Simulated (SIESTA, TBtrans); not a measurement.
# Transport through 1 layer of MgO(001) between ordered CoFe, Fe at both faces (100) leads (relaxed at zero bias, lead layers held), part 2 of 4

Which level of theory is enough for the transmission of 1 layer of MgO(001) between ordered CoFe, Fe at both faces (100) leads (relaxed at zero bias, lead layers held)? The current runs along the third cell vector; the first and last atoms are layers of the leads.

SIESTA 5.4.2 and TBtrans 5.4.2; PBE, numerical atomic orbitals (DZP), PseudoDojo norm-conserving files converted to PSML; other levels are named step by step (the session's first sound run).

So far. Step 2 (Relaxing the channel): The path lists 5 of the run's 6 geometries; the energy of the last one is missing from the table. From the first geometry to the last the energy changes by -0.0602 eV.

**3. Bulk run of the lead**

This step: PBE, numerical atomic orbitals (DZP), PseudoDojo norm-conserving files converted to PSML; periodic bulk run (SIESTA 5.4.2).

System of this step: principal layer of the lead. The cell holds 6 atoms: 3 Co and 3 Fe. Its edges and angles: a = 2.857 Å, b = 2.857 Å, c = 8.571 Å, α = 90.0°, β = 90.0°, γ = 90.0°. The structure's axis is c.

First the electrode alone: a periodic run of one principal layer, saved for the self-energies. Its Fermi level is the reference for all that follows.

Input file ELEC.fdf:

```
SystemLabel ELEC
NumberOfAtoms 6
NumberOfSpecies 4
%block ChemicalSpeciesLabel
  1 27 Co
  2 26 Fe
  3 8 O
  4 12 Mg
%endblock ChemicalSpeciesLabel
LatticeConstant 1.0 Ang
%block LatticeVectors
  2.857000 0.000000 0.000000
  0.000000 2.857000 0.000000
  0.000000 0.000000 8.571000
%endblock LatticeVectors
AtomicCoordinatesFormat Ang
%block AtomicCoordinatesAndAtomicSpecies
  0.000000 0.000000 0.714250 1
  1.428500 1.428500 2.142750 2
  0.000000 0.000000 3.571250 1
  1.428500 1.428500 4.999750 2
  0.000000 0.000000 6.428250 1
  1.428500 1.428500 7.856750 2
%endblock AtomicCoordinatesAndAtomicSpecies
%block DM.InitSpin
  1 1.80
  2 2.60
  3 1.80
  4 2.60
  5 1.80
  6 2.60
%endblock DM.InitSpin
XC.Functional GGA
XC.Authors PBE
PAO.BasisSize DZP
PAO.EnergyShift 0.01 Ry
PAO.SplitNorm 0.15
Mesh.Cutoff 300 Ry
ElectronicTemperature 300 K
Spin polarized
MaxSCFIterations 200
SCF.MustConverge true
SCF.DM.Tolerance 0.0001
SCF.H.Tolerance 0.001 eV
SCF.Mixer.Method Pulay
SCF.Mixer.Weight 0.05
SCF.Mixer.History 10
WriteMullikenPop 1
%block kgrid.MonkhorstPack
  10 0 0 0.0
  0 10 0 0.0
  0 0 12 0.0
%endblock kgrid.MonkhorstPack
Diag.ParallelOverK true
TS.HS.Save true
TS.DE.Save true
```

The run is started by

```sh
$ OMP_NUM_THREADS=1 mpirun -n 4 siesta ELEC.fdf > periodic.lead.out
```

Output:

```text
[set-up: chosen lines alone; mixer, timer, moment and ruler lines and repeats of a warning are left out throughout]
                           *  WELCOME TO SIESTA  *
reinit: Reading from file ELEC.fdf
reinit: System Label: ELEC
Semicore shell(s) with  8 electrons included in the valence for Co
Semicore shell(s) with  8 electrons included in the valence for Fe
Semicore shell(s) with  8 electrons included in the valence for Mg
%block PAO.Basis                 # Define Basis set
# WARNING: This information might be incomplete!
Co                    5                    # Species label, number of l-shells
 n=3   0   1                         # n, l, Nzeta
   2.290
   1.000
 n=4   0   2                         # n, l, Nzeta
   6.393      4.640
   1.000      1.000
 n=3   1   1                         # n, l, Nzeta
   2.537
   1.000
 n=4   1   1                         # n, l, Nzeta
   6.393
   1.000
 n=3   2   2                         # n, l, Nzeta
   3.921      2.439
   1.000      1.000
Fe                    5                    # Species label, number of l-shells
 n=3   0   1                         # n, l, Nzeta
   2.379
   1.000
 n=4   0   2                         # n, l, Nzeta
   6.575      4.796
   1.000      1.000
 n=3   1   1                         # n, l, Nzeta
   2.635
   1.000
 n=4   1   1                         # n, l, Nzeta
   6.575
   1.000
 n=3   2   2                         # n, l, Nzeta
   4.098      2.575
   1.000      1.000
O                     2                    # Species label, number of l-shells
 n=2   0   2                         # n, l, Nzeta
   3.532      2.299
   1.000      1.000
 n=2   1   2 P   1                   # n, l, Nzeta, Polarization, NzetaPol
   4.300      2.782
   1.000      1.000
Mg                    4                    # Species label, number of l-shells
 n=2   0   1                         # n, l, Nzeta
   2.332
   1.000
 n=3   0   2                         # n, l, Nzeta
   7.124      5.248
   1.000      1.000
 n=2   1   1                         # n, l, Nzeta
   2.593
   1.000
 n=3   1   1                         # n, l, Nzeta
   7.124
   1.000
%endblock PAO.Basis
siesta: System type = bulk
initatomlists: Number of atoms, orbitals, and projectors:      6   114   108
redata: Spin configuration                          = collinear
redata: Mesh Cutoff                                 =   300.0000 Ry
redata: Max. number of SCF Iter                     =      200
Total number of electrons:    99.000000
siesta: k-grid: Number of k-points = 660
Attempting to read DM from file... Failed...
InitMesh: MESH = 30 x 30 x 90 = 81000
InitMesh: Mesh cutoff (required, used) =   300.000   304.736 Ry
[...]
iscf     Eharris(eV)        E_KS(eV)     FreeEng(eV)     dDmax    Ef(eV) dHmax(eV)
   scf:    1   -22648.617837   -22699.162567   -22699.171494  0.624144 -1.592092 15.077845
   scf:    2   -22710.876692   -22705.548266   -22705.557175  0.075113 -1.923840 10.775844
   scf:    3   -22721.283929   -22714.479311   -22714.488351  0.166903 -2.760389  7.239078
   scf:    4   -22720.404790   -22719.046419   -22719.055887  0.176059 -3.902819  0.433648
   scf:    5   -22719.002016   -22719.048084   -22719.057400  0.015869 -3.839229  0.818170
   scf:    6   -22719.214407   -22719.144905   -22719.153387  0.055373 -3.778981  0.276271
   scf:    7   -22719.153222   -22719.151033   -22719.159501  0.002804 -3.784052  0.080450
   scf:    8   -22719.129988   -22719.144880   -22719.153116  0.007463 -3.772074  0.305983
   scf:    9   -22719.145404   -22719.152385   -22719.160588  0.004854 -3.786022  0.110409
   scf:   10   -22719.153694   -22719.153527   -22719.161760  0.001749 -3.782825  0.006376
   scf:   11   -22719.153727   -22719.153617   -22719.161791  0.001178 -3.779878  0.005280
   scf:   12   -22719.153602   -22719.153612   -22719.161794  0.000246 -3.779827  0.004462
   scf:   13   -22719.153617   -22719.153614   -22719.161793  0.000091 -3.779852  0.004692
   scf:   14   -22719.153615   -22719.153615   -22719.161795  0.000041 -3.780135  0.001106
   scf:   15   -22719.153617   -22719.153616   -22719.161795  0.000021 -3.780087  0.000260
SCF Convergence by DM+H criterion
max |DM_out - DM_in|         :     0.0000208218
max |H_out - H_in|      (eV) :     0.0002597290
SCF cycle converged after 15 iterations
[...]
siesta: E_KS(eV) =           -22719.1536
[...]
Max    0.000000    constrained
[...]
siesta: Final energy (eV):
siesta:  Band Struct. =   -3644.181277
siesta:       Kinetic =   10247.347663
siesta:       Hartree =    5730.876837
siesta:         Edftu =       0.000000
siesta:       Eso     =       0.000000
siesta:    Ext. field =       0.000000
siesta:         Exch. =   -3558.206454
siesta:         Corr. =    -183.475102
siesta:     Bulk bias =       0.000000
siesta:   Exch.-corr. =   -3741.681556
siesta:  Ion-electron =  -22177.981966
siesta:       Ion-ion =  -12777.714595
siesta:       Ekinion =       0.000000
siesta: D3 dispersion =       0.000000
siesta:         Total =  -22719.153616
siesta:         Fermi =      -3.780087
[...]
WARNING: BASIS_ENTHALPY and BASIS_HARRIS_ENTHALPY files are deprecated. They will be removed in future releases.
[...]
Mulliken Atomic Populations:
Atom #   charge [q] valence [e]      Sz [e]  Species
     1    -0.008506   17.008506    1.734920  Co
     2     0.008506   15.991494    2.919109  Fe
     3    -0.008506   17.008506    1.734920  Co
     4     0.008506   15.991494    2.919109  Fe
     5    -0.008506   17.008506    1.734920  Co
     6     0.008506   15.991494    2.919109  Fe
-------------------------------------------
 Total     0.000000               13.962087
[...]
Job completed
Job completed
```

Wall time 74 s (4 MPI ranks of Arm Neoverse V1, shared host); peak memory 0.82 GiB.

Numbers from this step:

- free energy: -22719.1618 eV
- Fermi energy: -3.780 eV
- orbitals: 114
- largest coupling past the next principal layer: 0 eV

Mulliken moment by atom:

| atom | Mulliken moment (μB) |
| --- | --- |
| Co1 | 1.74 |
| Fe2 | 2.92 |
| Co3 | 1.74 |
| Fe4 | 2.92 |
| Co5 | 1.74 |
| Fe6 | 2.92 |

SIESTA lists orbital radii in bohr. The longest on the lead's atoms, 6.58 bohr, is 3.48 Å, so two such orbitals overlap up to 6.96 Å; the nearest atoms of layers two apart are 10.20 Å apart. The projectors of the pseudopotentials let the Hamiltonian reach a little farther than the overlap.

A principal layer may touch only the next one. The stored Hamiltonian has no element past the next layer.

**4. The junction at zero bias, case PBE, DZP, periodic**

This step: PBE, numerical atomic orbitals (DZP), PseudoDojo norm-conserving files converted to PSML; periodic run of the junction (SIESTA 5.4.2).

System of this step: 1 layer of MgO(001) between ordered CoFe, Fe at both faces (100) leads as built, then relaxed. The cell holds 19 atoms: 8 Co, 9 Fe, 1 O and 1 Mg. Its edges and angles: a = 2.857 Å, b = 2.857 Å, c = 27.156 Å, α = 90.0°, β = 90.0°, γ = 90.0°. Regions: left electrode layer, 6 atoms (3 Co and 3 Fe); scattering region, 7 atoms (2 Co, 3 Fe, 1 O and 1 Mg); right electrode layer, 6 atoms (3 Co and 3 Fe). The structure's axis is c.

The junction runs as a periodic cell, and its Hamiltonian is saved for the transmission.

Input file DEV.fdf:

```
SystemLabel DEV
NumberOfAtoms 19
NumberOfSpecies 4
%block ChemicalSpeciesLabel
  1 27 Co
  2 26 Fe
  3 8 O
  4 12 Mg
%endblock ChemicalSpeciesLabel
LatticeConstant 1.0 Ang
%block LatticeVectors
  2.857000 0.000000 0.000000
  0.000000 2.857000 0.000000
  0.000000 0.000000 27.156000
%endblock LatticeVectors
AtomicCoordinatesFormat Ang
%block AtomicCoordinatesAndAtomicSpecies
  0.000000 0.000000 0.714250 1
  1.428500 1.428500 2.142750 2
  0.000000 0.000000 3.571250 1
  1.428500 1.428500 4.999750 2
  0.000000 0.000000 6.428250 1
  1.428500 1.428500 7.856750 2
  0.000000 -0.000000 9.290051 1
  1.428500 1.428500 10.640896 2
  1.428500 1.428500 12.856390 3
  0.000000 0.000000 12.893400 4
  1.428500 1.428500 15.095254 2
  0.000000 0.000000 16.433806 1
  1.428500 1.428500 17.878551 2
  0.000000 0.000000 19.299250 1
  1.428500 1.428500 20.727750 2
  0.000000 0.000000 22.156250 1
  1.428500 1.428500 23.584750 2
  0.000000 0.000000 25.013250 1
  1.428500 1.428500 26.441750 2
%endblock AtomicCoordinatesAndAtomicSpecies
%block DM.InitSpin
  1 1.80
  2 2.60
  3 1.80
  4 2.60
  5 1.80
  6 2.60
  7 1.80
  8 2.60
  11 2.60
  12 1.80
  13 2.60
  14 1.80
  15 2.60
  16 1.80
  17 2.60
  18 1.80
  19 2.60
%endblock DM.InitSpin
XC.Functional GGA
XC.Authors PBE
PAO.BasisSize DZP
PAO.EnergyShift 0.01 Ry
PAO.SplitNorm 0.15
Mesh.Cutoff 300 Ry
ElectronicTemperature 300 K
Spin polarized
MaxSCFIterations 200
SCF.MustConverge true
SCF.DM.Tolerance 0.0001
SCF.H.Tolerance 0.001 eV
SCF.Mixer.Method Pulay
SCF.Mixer.Weight 0.05
SCF.Mixer.History 10
WriteMullikenPop 1
%block kgrid.MonkhorstPack
  10 0 0 0.0
  0 10 0 0.0
  0 0 2 0.0
%endblock kgrid.MonkhorstPack
%block TS.Elecs
  Left
  Right
%endblock TS.Elecs
%block TS.Elec.Left
  HS ELEC.TSHS
  DM-init bulk
  chemical-potential Left
  semi-inf-direction -A3
  electrode-position 1
  bulk true
  Eta 0.0001 eV
  Out-of-core true
  tbt.Out-of-core false
%endblock TS.Elec.Left
%block TS.Elec.Right
  HS ELEC.TSHS
  DM-init bulk
  chemical-potential Right
  semi-inf-direction +A3
  electrode-position end -1
  bulk true
  Eta 0.0001 eV
  Out-of-core true
  tbt.Out-of-core false
%endblock TS.Elec.Right
%block TS.ChemPots
  Left
  Right
%endblock TS.ChemPots
%block TS.ChemPot.Left
  mu V/2
  contour.eq
    begin
      C-Left
      T-Left
    end
%endblock TS.ChemPot.Left
%block TS.Contour.C-Left
  part circle
  from -120.0 eV + V/2 to -10 kT + V/2
  points 40
  method g-legendre
%endblock TS.Contour.C-Left
%block TS.Contour.T-Left
  part tail
  from prev to inf
  points 10
  method g-fermi
%endblock TS.Contour.T-Left
%block TS.ChemPot.Right
  mu -V/2
  contour.eq
    begin
      C-Right
      T-Right
    end
%endblock TS.ChemPot.Right
%block TS.Contour.C-Right
  part circle
  from -120.0 eV - V/2 to -10 kT - V/2
  points 40
  method g-legendre
%endblock TS.Contour.C-Right
%block TS.Contour.T-Right
  part tail
  from prev to inf
  points 10
  method g-fermi
%endblock TS.Contour.T-Right
TS.Elecs.Neglect.Principal true
TS.Contours.Eq.Pole 2.5 eV
%block TS.Contours.nEq
  neq
%endblock TS.Contours.nEq
%block TS.Contour.nEq.neq
  part line
  from -|V|/2 - 5 kT to |V|/2 + 5 kT
  delta 0.02 eV
  method mid-rule
%endblock TS.Contour.nEq.neq
Diag.ParallelOverK true
SaveElectrostaticPotential true
DM.UseSaveDM true
SolutionMethod diagon
TS.HS.Save true
```

The run is started by

```sh
$ OMP_NUM_THREADS=1 mpirun -n 4 siesta DEV.fdf > periodic.scf0.out
```

Output:

```text
[set-up: chosen lines alone; mixer, timer, moment and ruler lines and repeats of a warning are left out throughout]
                           *  WELCOME TO SIESTA  *
reinit: Reading from file DEV.fdf
reinit: System Label: DEV
Semicore shell(s) with  8 electrons included in the valence for Co
Semicore shell(s) with  8 electrons included in the valence for Fe
Semicore shell(s) with  8 electrons included in the valence for Mg
# WARNING: This information might be incomplete!
siesta: System type = bulk
initatomlists: Number of atoms, orbitals, and projectors:     19   345   327
redata: Spin configuration                          = collinear
redata: Mesh Cutoff                                 =   300.0000 Ry
redata: Max. number of SCF Iter                     =      200
Total number of electrons:   296.000000
siesta: k-grid: Number of k-points = 116
Attempting to read DM from file... Failed...
InitMesh: MESH = 30 x 30 x 288 = 259200
InitMesh: Mesh cutoff (required, used) =   300.000   304.736 Ry
[...]
iscf     Eharris(eV)        E_KS(eV)     FreeEng(eV)     dDmax    Ef(eV) dHmax(eV)
   scf:    1   -65699.687640   -65950.761928   -65950.789785  0.690345 -1.740654 69.695592
   scf:    2   -35121.161458   -56112.157469   -56112.206771  0.902421 -2.261783765.440235
   scf:    3   -65808.350697   -65998.464991   -65998.500140  0.850077 -2.083486 33.802404
   scf:    4   -65982.177023   -66010.587460   -66010.612595  0.197849 -2.210707 37.930575
   scf:    5   -65999.898905   -66014.667023   -66014.693002  0.084545 -2.507926 42.930146
   scf:    6   -66048.462441   -66040.048428   -66040.072873  0.073030 -2.857192 24.879172
   scf:    7   -66062.790398   -66056.264062   -66056.292548  0.112337 -3.490793  6.276919
   scf:    8   -66055.622028   -66057.403300   -66057.433183  0.061712 -3.660078 12.014899
   scf:    9   -66055.643652   -66057.074942   -66057.105894  0.029013 -3.774951 16.233060
   scf:   10   -66059.965528   -66058.933793   -66058.964095  0.035971 -3.797569  7.792799
   scf:   11   -66059.905792   -66059.579768   -66059.609724  0.012666 -3.822721  3.505762
   scf:   12   -66059.734270   -66059.672422   -66059.702190  0.006201 -3.825358  3.006756
   scf:   13   -66059.766470   -66059.748466   -66059.777594  0.006006 -3.818180  1.099875
   scf:   14   -66059.796148   -66059.773511   -66059.802523  0.004027 -3.812948  1.232128
   scf:   15   -66059.958601   -66059.865041   -66059.892744  0.028376 -3.768333  0.443844
   scf:   16   -66059.881172   -66059.873975   -66059.901526  0.003430 -3.763422  0.217868
   scf:   17   -66059.884379   -66059.879257   -66059.906658  0.002441 -3.760034  0.117745
   scf:   18   -66059.905277   -66059.892153   -66059.919322  0.008395 -3.745442  0.141423
   scf:   19   -66059.897462   -66059.894784   -66059.921954  0.002781 -3.741384  0.124702
   scf:   20   -66059.898654   -66059.896717   -66059.923921  0.002589 -3.740424  0.141837
   scf:   21   -66059.897031   -66059.896915   -66059.924137  0.000406 -3.740333  0.060436
   scf:   22   -66059.897613   -66059.897268   -66059.924497  0.000740 -3.739637  0.092099
   scf:   23   -66059.898521   -66059.897871   -66059.925125  0.001865 -3.736102  0.047460
   scf:   24   -66059.897955   -66059.897926   -66059.925192  0.000432 -3.735537  0.026162
   scf:   25   -66059.897970   -66059.897949   -66059.925221  0.000299 -3.734626  0.018232
   scf:   26   -66059.897994   -66059.897974   -66059.925250  0.000367 -3.734092  0.018202
   scf:   27   -66059.897985   -66059.897980   -66059.925266  0.000278 -3.733633  0.011919
   scf:   28   -66059.897977   -66059.897979   -66059.925270  0.000130 -3.733432  0.005973
   scf:   29   -66059.897980   -66059.897979   -66059.925272  0.000030 -3.733443  0.005730
   scf:   30   -66059.897984   -66059.897982   -66059.925276  0.000105 -3.733487  0.009029
   scf:   31   -66059.897983   -66059.897982   -66059.925280  0.000180 -3.733501  0.003838
   scf:   32   -66059.897980   -66059.897981   -66059.925280  0.000064 -3.733474  0.002157
   scf:   33   -66059.897981   -66059.897981   -66059.925281  0.000023 -3.733434  0.001653
   scf:   34   -66059.897981   -66059.897981   -66059.925281  0.000023 -3.733400  0.001352
   scf:   35   -66059.897979   -66059.897980   -66059.925281  0.000037 -3.733372  0.000753
SCF Convergence by DM+H criterion
max |DM_out - DM_in|         :     0.0000374844
max |H_out - H_in|      (eV) :     0.0007530801
SCF cycle converged after 35 iterations
[...]
siesta: E_KS(eV) =           -66059.8980
[...]
Max    0.196519    constrained
[...]
siesta: Final energy (eV):
siesta:  Band Struct. =  -10821.031745
siesta:       Kinetic =   30133.815457
siesta:       Hartree =   23054.833426
siesta:         Edftu =       0.000000
siesta:       Eso     =       0.000000
siesta:    Ext. field =       0.000000
siesta:         Exch. =  -10259.964723
siesta:         Corr. =    -534.131444
siesta:     Bulk bias =       0.000000
siesta:   Exch.-corr. =  -10794.096167
siesta:  Ion-electron =  -77700.117675
siesta:       Ion-ion =  -30754.333021
siesta:       Ekinion =       0.000000
siesta: D3 dispersion =       0.000000
siesta:         Total =  -66059.897980
siesta:         Fermi =      -3.733372
siesta: Atomic forces (eV/Ang):
siesta:      1   -0.000000    0.000000   -0.005295
siesta:      2    0.000000    0.000000   -0.003101
siesta:      3   -0.000000   -0.000000    0.033503
siesta:      4    0.000000   -0.000000   -0.002220
siesta:      5    0.000000    0.000000   -0.015726
siesta:      6   -0.000000    0.000000   -0.095094
siesta:      7    0.000000    0.000000   -0.133171
siesta:      8   -0.000000    0.000000    0.072515
siesta:      9   -0.000000   -0.000000   -0.028666
siesta:     10    0.000000   -0.000000    0.020582
siesta:     11   -0.000000    0.000000    0.007099
siesta:     12   -0.000000    0.000000    0.196519
siesta:     13   -0.000000   -0.000000   -0.000649
siesta:     14    0.000000    0.000000    0.022876
siesta:     15   -0.000000   -0.000000    0.023525
siesta:     16    0.000000    0.000000    0.007312
siesta:     17   -0.000000    0.000000    0.002527
siesta:     18    0.000000   -0.000000   -0.020664
siesta:     19   -0.000000    0.000000   -0.013217
siesta: ----------------------------------------
siesta:    Tot    0.000000    0.000000    0.068656
[...]
WARNING: BASIS_ENTHALPY and BASIS_HARRIS_ENTHALPY files are deprecated. They will be removed in future releases.
[...]
Mulliken Atomic Populations:
Atom #   charge [q] valence [e]      Sz [e]  Species
     1    -0.009267   17.009267    1.735801  Co
     2     0.009462   15.990538    2.918844  Fe
     3    -0.010733   17.010733    1.733772  Co
     4     0.010066   15.989934    2.921325  Fe
     5    -0.010596   17.010596    1.729153  Co
     6     0.012718   15.987282    2.897239  Fe
     7    -0.058197   17.058197    1.728682  Co
     8     0.089916   15.910084    2.982971  Fe
     9    -0.816523    6.816523    0.060984  O
    10     0.744401    9.255599   -0.105457  Mg
    11     0.074740   15.925260    2.958164  Fe
    12    -0.048049   17.048049    1.730957  Co
    13     0.014964   15.985036    2.897501  Fe
    14    -0.012015   17.012015    1.729937  Co
    15     0.010912   15.989088    2.920708  Fe
    16    -0.011240   17.011240    1.734046  Co
    17     0.009538   15.990462    2.918905  Fe
    18    -0.009334   17.009334    1.735805  Co
    19     0.009236   15.990764    2.923324  Fe
-------------------------------------------
 Total     0.000000               40.152661
[...]
Job completed
Job completed
```

It took 6.8 min on 4 MPI ranks; peak memory 1.1 GiB.

This step gave:

```
free energy  : -66059.9253 eV
Fermi energy : -3.733 eV
orbitals     : 345
```

Mulliken moment by atom:

| atom | Mulliken moment (μB) |
| --- | --- |
| Co1 | 1.74 |
| Fe2 | 2.92 |
| Co3 | 1.73 |
| Fe4 | 2.92 |
| Co5 | 1.73 |
| Fe6 | 2.90 |
| Co7 | 1.73 |
| Fe8 | 2.98 |
| O9 | 0.06 |
| Mg10 | -0.11 |
| Fe11 | 2.96 |
| Co12 | 1.73 |
| Fe13 | 2.90 |
| Co14 | 1.73 |
| Fe15 | 2.92 |
| Co16 | 1.73 |
| Fe17 | 2.92 |
| Co18 | 1.74 |
| Fe19 | 2.92 |

This run is periodic; the leads' self-energies come in only at the next step.

[end of part 2 of 4]

[Logs are printed without paths, hosts, clocks, repeated set-up lines and the standing remarks that a program may print on its own settings, such as how far it seeks lower states.]

[Hosts, paths, dates, database ids (printed as entryN), source tags and the programs' standing remarks are cut or masked in the printed files.]

[The hand estimate by Mott's formula is printed only where it lies within 25 % of the full integral.]
